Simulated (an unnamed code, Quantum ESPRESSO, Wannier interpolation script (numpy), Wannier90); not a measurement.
# Is honeycomb sheet of Sb topological?

Aim: the topological invariants of the filled bands of honeycomb sheet of Sb with spin–orbit coupling.

Main program and level: unnamed code; PBE, plane waves, spinors with spin–orbit coupling.

Report form: the programs' logs are mostly left out.

## Step 1: The structure

The cell holds 2 atoms: 2 Sb. Its edges and angles: a = 4.054 Å, b = 4.054 Å, c = 14.500 Å, α = 90.0°, β = 90.0°, γ = 120.0°. own sheet built from covalent radii, 13 A of vacuum; start for a relaxation. Vacuum lies along c.

 

## Step 2: Coarse relaxation

The built sheet is only a guess, so atoms and in-plane cell are relaxed first, cheaply: no spin–orbit coupling and a coarse mesh. The height of the cell is held.

Contents of input.yaml:

```yaml
crystal:
  lattice:
    - [4.054035, 0.0, 0.0]
    - [-2.027018, 3.510897, 0.0]
    - [0.0, 0.0, 14.5]
  atoms:
    - { symbol: Sb, position: [0.33333333, 0.66666667, 0.55172414] }
    - { symbol: Sb, position: [0.66666667, 0.33333333, 0.44827586] }
kpoints:
  mp_grid: { grid: [5, 5, 1] }
scf:
  occupations: { method: fermi_dirac, width: 0.05 }
  max_iter: 100
hamiltonian:
  xc: pbe
relax:
  adjacent_minimum: "off"
  f_tol: 0.05
  max_steps: 40
  cell: { fix: [c, alpha, beta] }
```

Started as:

```
$ dft run input.yaml --threads 4 --pin off --max-ram 10240MiB --backend cpu --events-out ev --progress --plain --runs-dir out
```

Elapsed: 1.7 s, on 4 threads of Arm Neoverse V2, shared host; peak memory 0.42 GiB; 5.5 s of CPU time.

The steps of the relaxation:

| step | energy less that of the first step (eV) | largest force component (eV/Å) | pressure (GPa) | volume (Å³) |
| --- | --- | --- | --- | --- |
| 1 | 0.0000 | 1.5438 | 1.68 | 206.38 |
| 2 | 0.1347 | 1.9484 | -1.24 | 208.67 |
| 3 | -0.1302 | 0.2265 | -0.11 | 213.73 |
| 4 | -0.1334 | 0.0285 | 0.01 | 214.69 |
| 5* | -0.1339 | 0.0286 | 0.00 | 214.69 |

Relaxation steps marked * repeat the geometry before them on a plane-wave basis chosen anew for their cell, so energy and pressure can jump there. Relaxation step 2 was tried and not accepted.

The run keeps the 12 symmetry operations that it works with, so distortions that break them were not tested.

| cell as run | before | after | change |
| --- | --- | --- | --- |
| a (Å) | 4.054 | 4.135 | +2.0 % |
| b (Å) | 4.054 | 4.135 | +2.0 % |

The atoms that moved most (Å, along periodic axes as changes of fractional coordinates times the final cell, across vacuum about the mean position):

| atom | dx | dy | dz | length |
| --- | --- | --- | --- | --- |
| Sb1 | 0.000 | 0.000 | 0.065 | 0.065 |
| Sb2 | 0.000 | 0.000 | -0.065 | 0.065 |

Final coordinates:

```xyz
2
Lattice="4.1348 0.0000 0.0000 -2.0674 3.5808 0.0000 0.0000 0.0000 14.5000" Properties=species:S:1:pos:R:3
Sb    0.0000    2.3872    8.0649
Sb    2.0674    1.1936    6.4351
```

## Step 3: Relaxation

A finer mesh and a tighter force limit carry the relaxation on; a new start also renews the basis for the changed cell.

Contents of input.yaml:

```yaml
crystal:
  lattice:
    - [4.1348022659, 2.944e-07, 0.0]
    - [-2.0674013879, 3.5808436547, 0.0]
    - [0.0, 0.0, 14.5]
  atoms:
    - { symbol: Sb, position: [0.3333333333, 0.6666666667, 0.5561996946] }
    - { symbol: Sb, position: [0.6666666667, 0.3333333333, 0.4438003054] }
kpoints:
  mp_grid: { grid: [7, 7, 1] }
scf:
  occupations: { method: fermi_dirac, width: 0.05 }
  max_iter: 100
hamiltonian:
  xc: pbe
relax:
  adjacent_minimum: "off"
  f_tol: 0.01
  max_steps: 60
  cell: { fix: [c, alpha, beta] }
```

Wall time 1.9 s (4 threads); peak memory 0.45 GiB; 6.4 s of CPU time.

Step by step:

| step | energy less that of the first step (eV) | largest force component (eV/Å) | pressure (GPa) | volume (Å³) |
| --- | --- | --- | --- | --- |
| 1 | 0.0000 | 0.0123 | -0.04 | 214.69 |
| 2 | -0.0001 | 0.0121 | 0.00 | 214.09 |
| 3 | -0.0002 | 0.0169 | 0.00 | 213.71 |
| 4 | -0.0002 | 0.0000 | 0.00 | 213.91 |
| 5* | -0.0001 | 0.0000 | 0.00 | 213.91 |

Relaxation steps marked * repeat the geometry before them on a plane-wave basis chosen anew for their cell, so energy and pressure can jump there. Relaxation step 3 was tried and not accepted.

Forces are held to the 12 operations that the run works with; a distortion that breaks them can't arise in this run.

| cell as run | before | after | change |
| --- | --- | --- | --- |
| a (Å) | 4.135 | 4.127 | -0.2 % |
| b (Å) | 4.135 | 4.127 | -0.2 % |

The relaxed structure:

```xyz
2
Lattice="4.1273 0.0000 0.0000 -2.0637 3.5744 0.0000 0.0000 0.0000 14.5000" Properties=species:S:1:pos:R:3
Sb    0.0000    2.3829    8.0655
Sb    2.0637    1.1915    6.4345
```

## Step 4: Self-consistent run, the unnamed code

Spin–orbit coupling can change the order of the bands, so the run uses two-component states.

Contents of input.yaml:

```yaml
crystal:
  lattice:
    - [4.1273064121, 2.939e-07, 0.0]
    - [-2.0636534606, 3.5743520552, 0.0]
    - [0.0, 0.0, 14.5]
  atoms:
    - { symbol: Sb, position: [0.3333333333, 0.6666666667, 0.5562429193] }
    - { symbol: Sb, position: [0.6666666667, 0.3333333333, 0.4437570807] }
kpoints:
  mp_grid: { grid: [6, 6, 1] }
  band_path:
    path:
      - [0.0, 0.0, 0.0]
      - [0.5, 0.0, 0.0]
      - [0.3333333333, 0.3333333333, 0.0]
      - [0.0, 0.0, 0.0]
    npoints: 15
scf:
  occupations: { method: fermi_dirac, width: 0.05 }
  n_extra_bands: 8
  max_iter: 120
hamiltonian:
  xc: pbe
magnetization:
  noncollinear: true
  spin_orbit: true
output:
  write_bands: true
  eigenvalues: true
checkpoint:
  write: ck
```

The job ended after 10 s (4 threads; peak memory 0.86 GiB; 39 s of CPU time).

This step gave:

```
Fermi energy                      : -0.08814 eV
gap, the smaller of mesh and path : 1.034 eV
```

The run, held to time reversal, converged; its Fermi energy lies at -0.09 eV on this program's zero.

## Step 5: Topological invariants

The run restarts from the converged density, follows the filled states over planes of the zone, and reads parities where the symmetry of the state allows it.

input.yaml, the sections that differ from step 4:

```yaml
kpoints:
  mp_grid: { grid: [6, 6, 1] }
checkpoint:
  read: ck
output:
  topological_invariants: true
# crystal, scf, hamiltonian, magnetization: as in step 4
```

Elapsed: 9.1 s, on 4 threads; peak memory 0.91 GiB; 35 s of CPU time.

Planes of the zone:

| normal | place | result |
| --- | --- | --- |
| b3 | centre | ν = 0 |

Odd-parity filled bands at the time-reversal-invariant points:

| k | odd bands |
| --- | --- |
| (0.0, 0.0, 0.0) | 12 |
| (0.0, 0.5, 0.0) | 16 |
| (0.5, 0.0, 0.0) | 16 |
| (0.5, 0.5, 0.0) | 16 |

The Z₂ index is 0: no edge states are protected by time reversal.

## Step 6: Summary of results

```
direct gap between filled and empty bands : open
Z₂ index of the sheet                     : 0
```

The Z₂ index is 0: no edge states are protected by time reversal.

[Logs and program files are shortened in this print: banners, set-up blocks, solver, clock and traceback lines can be left out without a mark of their own.]

[Logs are printed without paths, hosts, clocks, repeated set-up lines and the standing remarks that a program may print on its own settings, such as how far it seeks lower states.]

[Hosts, paths, dates, database ids (printed as entryN), source tags and the programs' standing remarks are cut or masked in the printed files.]

[Where a cell is said to come from a database of computed structures, the database is the Materials Project.]

[Lattice constants of own cells that a recipe calls measured were typed without a cited source.]

[This study's Quantum ESPRESSO runs used version 7.5.]
